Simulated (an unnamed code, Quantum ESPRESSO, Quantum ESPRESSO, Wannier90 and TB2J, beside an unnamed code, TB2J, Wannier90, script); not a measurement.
**TB2J couplings of 1 ML Co on Mo(001), 1 substrate layers against the force theorem without a model**

Aim: the exchange couplings of 1 ML Co on Mo(001), 1 substrate layers from a Wannier model by TB2J, checked against a sum over the plane-wave states themselves.

Main program and level: Quantum ESPRESSO, Wannier90 and TB2J, beside the unnamed code; PBE, plane waves, collinear spins.

This account leaves out most program logs.

In doubt: couplings from runs with rigid moments are approximate, which would bear on exchange couplings and what follows from them.

## 1. Starting point

The cell holds 2 atoms: 1 Mo and 1 Co. Its edges and angles: a = 3.147 Å, b = 3.147 Å, c = 15.369 Å, α = 90.0°, β = 90.0°, γ = 90.0°. pseudomorphic film on a typed substrate lattice, hard-sphere layer spacings, unrelaxed, 14 A of vacuum. Vacuum lies along c.

 

## 2. The magnetic state

Isotropic couplings come from the two spin channels of a collinear state, so this run has no spin–orbit coupling. It also sets the energy scale for the windows.

Starting order: parallel moments.

File scf.in:

```
&control
  calculation = 'scf', prefix = 'w', outdir = './tmp', pseudo_dir = './pseudo'
/
&system
  ibrav = 0, nat = 2, ntyp = 2
  ecutwfc = 98
  occupations = 'smearing', smearing = 'fd', degauss = 0.003675
  nbnd = 29
  nspin = 2
  starting_magnetization(2) = 0.176
/
&electrons
  conv_thr = 1e-09, mixing_beta = 0.4, mixing_mode = 'local-TF', electron_maxstep = 100
/
CELL_PARAMETERS angstrom
 3.14683000 0.00000000 0.00000000
 0.00000000 3.14683000 0.00000000
 0.00000000 0.00000000 15.36912400
ATOMIC_SPECIES
 Mo 1.0 Mo.upf
 Co 1.0 Co.upf
ATOMIC_POSITIONS crystal
 Mo 0.00000000 0.00000000 0.45545900
 Co 0.50000000 0.50000000 0.54454100
K_POINTS automatic
 7 7 1 0 0 0
```

The run is started by

```
> OMP_NUM_THREADS=1 mpirun -n 2 pw.x -nk 2 -in scf.in > scf.out
```

Read from the output:

```yaml
fermi_energy: 0.0919 eV
magnetization: 2.32 μB
absolute_magnetization: 2.45 μB
```

Spin moment in the sphere by atom:

```
atom  spin moment in the sphere (μB)
 Mo1                            0.42
 Co2                            1.62
```

The run ends ferromagnetic, in the typed pattern.

## 3. States on the Wannier mesh

This interface needs every point of a uniform mesh, without symmetry, and many empty states for the outer window.

File nscf.in:

```
&control
  calculation = 'nscf', prefix = 'w', outdir = './tmp', pseudo_dir = './pseudo', verbosity = 'low'
/
&system
  ibrav = 0, nat = 2, ntyp = 2
  ecutwfc = 98
  occupations = 'smearing', smearing = 'fd', degauss = 0.003675
  nbnd = 89
  nspin = 2
  starting_magnetization(2) = 0.176
  nosym = .true., noinv = .true.
/
&electrons
  conv_thr = 1e-09, mixing_beta = 0.4, mixing_mode = 'local-TF', electron_maxstep = 100, diago_full_acc = .true.
/
CELL_PARAMETERS angstrom
 3.14683000 0.00000000 0.00000000
 0.00000000 3.14683000 0.00000000
 0.00000000 0.00000000 15.36912400
ATOMIC_SPECIES
 Mo 1.0 Mo.upf
 Co 1.0 Co.upf
ATOMIC_POSITIONS crystal
 Mo 0.00000000 0.00000000 0.45545900
 Co 0.50000000 0.50000000 0.54454100
K_POINTS crystal
16
 0.0000000000 0.0000000000 0.0000000000 0.06250000
 0.0000000000 0.2500000000 0.0000000000 0.06250000
 0.0000000000 0.5000000000 0.0000000000 0.06250000
 ... (the rest of the uniform mesh)
```

The run is started by

```
> OMP_NUM_THREADS=1 mpirun -n 2 pw.x -nk 2 -in nscf.in > nscf.out
```

## 4. The interface to Wannier90, spin up

Overlaps and projections are written for Wannier90; the same call with spin_component = 'down' serves the other channel.

File pw2wan.in:

```
&inputpp
  outdir = './tmp', prefix = 'w', seedname = 'w_up'
  write_mmn = .true., write_amn = .true., spin_component = 'up'
/
```

The run is started by

```
> OMP_NUM_THREADS=1 mpirun -n 2 pw2wannier90.x -in pw2wan.in > pw2wannier90_up.out
```

## 5. Wannier90, spin up

The subspace is chosen for smoothness across the zone with the frozen states kept; with no localisation steps the functions are the projections of the trial orbitals on that subspace.

File w_up.win:

```
num_wann = 18
num_bands = 81
exclude_bands = 1-8
dis_win_max = 33.82
dis_froz_max = 3.09
dis_num_iter = 200
dis_conv_tol = 1e-7
dis_mix_ratio = 0.8
num_iter = 0
conv_tol = 1e-6
conv_window = 4
num_print_cycles = 50
guiding_centres = true
write_hr = true
write_xyz = true
begin projections
f=0.000000,0.000000,0.455459:s;p;d
f=0.500000,0.500000,0.544541:s;p;d
end projections
begin unit_cell_cart
ang
 3.14683000 0.00000000 0.00000000
 0.00000000 3.14683000 0.00000000
 0.00000000 0.00000000 15.36912400
end unit_cell_cart
begin atoms_frac
Mo 0.00000000 0.00000000 0.45545900
Co 0.50000000 0.50000000 0.54454100
end atoms_frac
mp_grid = 4 4 1
begin kpoints
 0.0000000000 0.0000000000 0.0000000000
 0.0000000000 0.2500000000 0.0000000000
 0.0000000000 0.5000000000 0.0000000000
 ... (the rest of the uniform mesh)
end kpoints
```

The run is started by

```
> OMP_NUM_THREADS=1 mpirun -n 2 wannier90.x w_up > wannier90_up.out
```

Wannier90's subspace iteration was stopped at its cap, which is common practice; the check of the interpolation is the first test of the model.

Numbers from this step:

| Quantity | Value |
| --- | --- |
| gauge-invariant spread | 15.44 Å² |
| diagonal spread | 0.02914 Å² |
| off-diagonal spread | 13.12 Å² |
| total spread | 28.58 Å² |

Interpolated by postw90 (geninterp) along a path through the zone, the model misses the run's bands near the Fermi energy by 22 meV r.m.s. (144 meV at most).

## 6. Wannier90, spin down

w_dn.win is the same file as w_up.win; the overlaps are those of the other spin channel.

The run is started by

```
> OMP_NUM_THREADS=1 mpirun -n 2 wannier90.x w_dn > wannier90_dn.out
```

Wannier90's subspace iteration was stopped at its cap, which is common practice; the check of the interpolation is the first test of the model.

Read from the output:

```yaml
gauge_invariant_spread: 15.41 Å²
diagonal_spread: 0.03103 Å²
off_diagonal_spread: 13.09 Å²
total_spread: 28.52 Å²
```

Interpolated by postw90 (geninterp) along a path through the zone, the model misses the run's bands near the Fermi energy by 15 meV r.m.s. (82 meV at most).

## 7. Couplings by TB2J, mesh 5×5×1

TB2J builds Green's functions from the two spin models and rotates the on-site exchange splitting of each magnetic atom.

The run is started by

```
> OMP_NUM_THREADS=1 wann2J.py --posfile POSCAR --efermi 0.0919 --kmesh 5 5 1 --elements Co --prefix_up w_up --prefix_down w_dn --emin -6.4 --nz 60 --rcut 8 --np 1 --output_path TB2J_results > tb2j.out
```

exchange.out, its first lines:

```text
==========================================================================================
Information:
Exchange parameters generated by TB2J 0.9.22
 Input from collinear Wannier90 data.
 Tight binding data from ./.
 Prefix of wannier function files:w_up and w_dn.
Warning: Please check if the noise level of Wannier function Hamiltonian to make sure it is much smaller than the exchange values.

Wannier90 WS interpolation: global ndegen Wigner-Seitz weights (scheme 1).

==========================================================================================
Cell (Angstrom):
3.14683000  0.00000000  0.00000000
0.00000000  3.14683000  0.00000000
0.00000000  0.00000000  15.36912400

==========================================================================================
Atoms:
(Note: charge and magmoms only count the wannier functions.)
Atom number        x             y             z       w_charge  w_magmom
Mo1             0.00000000    0.00000000    7.00000585    5.5760    0.9714
Co1             1.57341500    1.57341500    8.36911815    9.4765    1.5785
Total                                                    15.0525    2.5499

==========================================================================================
Orbitals used in decomposition:
The name of the orbitals for the decomposition:
Co1 : ['orb_1', 'orb_2', 'orb_3', 'orb_4', 'orb_5', 'orb_6', 'orb_7', 'orb_8', 'orb_9']

==========================================================================================
Exchange:
    i      j          R        J_iso(meV)          vector          distance(A)
----------------------------------------------------------------------------------------
   Co1   Co1   ( -1,   0,   0) -0.4060   (-3.147,  0.000,  0.000)  3.147
J_iso: -0.4060
Combined J tensor (meV) [J = Jiso*I + DMI_antisymmetric + Jani_symmetric]:
[[-0.406  0.     0.   ]
 [ 0.    -0.406  0.   ]
 [ 0.     0.    -0.406]]
----------------------------------------------------------------------------------------
   Co1   Co1   (  0,  -1,   0) -0.4060   ( 0.000, -3.147,  0.000)  3.147
J_iso: -0.4060
Combined J tensor (meV) [J = Jiso*I + DMI_antisymmetric + Jani_symmetric]:
[[-0.406  0.     0.   ]
 [ 0.    -0.406  0.   ]
 [ 0.     0.    -0.406]]
----------------------------------------------------------------------------------------
   Co1   Co1   (  0,   1,   0) -0.4060   ( 0.000,  3.147,  0.000)  3.147
J_iso: -0.4060
Combined J tensor (meV) [J = Jiso*I + DMI_antisymmetric + Jani_symmetric]:
[[-0.406  0.     0.   ]
 [ 0.    -0.406  0.   ]
 [ 0.     0.    -0.406]]
----------------------------------------------------------------------------------------
   Co1   Co1   (  1,   0,   0) -0.4060   ( 3.147,  0.000,  0.000)  3.147
J_iso: -0.4060
Combined J tensor (meV) [J = Jiso*I + DMI_antisymmetric + Jani_symmetric]:
[[-0.406  0.     0.   ]
 [ 0.    -0.406  0.   ]
 [ 0.     0.    -0.406]]
```

## 8. Couplings by TB2J, mesh 7×7×1

A finer mesh tests the convergence of the sums.

The run is started by

```
> OMP_NUM_THREADS=1 wann2J.py --posfile POSCAR --efermi 0.0919 --kmesh 7 7 1 --elements Co --prefix_up w_up --prefix_down w_dn --emin -6.4 --nz 60 --rcut 8 --np 1 --output_path TB2J_results > tb2j.out
```

From the coarser to the finer mesh the mean of the nearest shell goes from -0.406 to -0.607 meV, so these sums are not converged.

## 9. The force theorem without a model

The same theorem can be summed over the plane-wave states with the whole exchange field, which needs no model and serves as the reference.

File input.yaml:

```yaml
crystal:
  lattice:
    - [3.14683, 0.0, 0.0]
    - [0.0, 3.14683, 0.0]
    - [0.0, 0.0, 15.369124]
  atoms:
    - { symbol: Mo, position: [0.0, 0.0, 0.455459] }
    - { symbol: Co, position: [0.5, 0.5, 0.544541], spin: 2.0 }
magnetization:
  spin_polarized: true
kpoints:
  mp_grid: { grid: [7, 7, 1] }
scf:
  occupations: { method: fermi_dirac, width: 0.1 }
  max_iter: 120
hamiltonian:
  xc: pbe
output:
  eigenstates:
    nscf_kmesh: { grid: [8, 8, 1] }
    top_band: c46
    exchange_couplings: { magnetic: [{ species: Co }], moments: rigid }
```

The run is started by

```
> dft run input.yaml --threads 2 --pin off --max-ram 5120MiB --backend cpu --events-out ev --progress --plain --runs-dir out
```

Elapsed: 25 s, on 2 threads; peak memory 0.53 GiB; 45 s of CPU time.

Both sets by shell (meV; means, or a range where the pairs of a shell differ clearly):

```
 pair  distance (Å)  pairs    TB2J  without a model
Co-Co         3.147      4  -0.607            -3.54
Co-Co         4.450      4    1.91             2.45
Co-Co         6.294      4   0.688             1.38
```

## 10. Results

```
J of Co-Co at 3.147 Å, TB2J (E = −Σ J e·e, ordered pairs) : -0.607 meV
J of Co-Co at 3.147 Å, without a model                    : -3.54 meV
r.m.s. difference over the listed pairs                   : 68 % of the reference
```

What this shows: For the strongest shell of the reference, Co-Co at 3.147 Å, TB2J gives -0.607 meV and the sum without a model -3.54 meV; over all listed pairs the two differ by 68 % of the reference (r.m.s.). The TB2J set misses by more than a quarter, so it isn't confirmed. TB2J takes the on-site part of the exchange splitting and leaves out spin-dependent hoppings, so its couplings hang on the Wannier functions; known faults of TB2J with misplaced Wannier centres can add to a miss. The reference is free of that choice, but its convergence in the mesh wasn't tested. Potentials (norm-conserving and PAW), meshes and smearings (0.05 and 0.1 eV) differ too, and the largest site moments are 1.62 and 1.59 μB. Mo carries a moment too, and its couplings are in neither set. Both rotate rigid moments at a frozen potential, which can miss size and sign. The typed state was kept; it was not shown to be the lowest, and a real sample may order otherwise.

[Logs and program files are shortened in this print: banners, set-up blocks, solver, clock and traceback lines can be left out without a mark of their own.]

[Logs are printed without paths, hosts, clocks, repeated set-up lines and the standing remarks that a program may print on its own settings, such as how far it seeks lower states.]

[Hosts, paths, dates, database ids (printed as entryN), source tags and the programs' standing remarks are cut or masked in the printed files.]

[Where a cell is said to come from a database of computed structures, the database is the Materials Project.]

[Lattice constants of own cells that a recipe calls measured were typed without a cited source.]

[This study's Quantum ESPRESSO runs used version 7.5.]
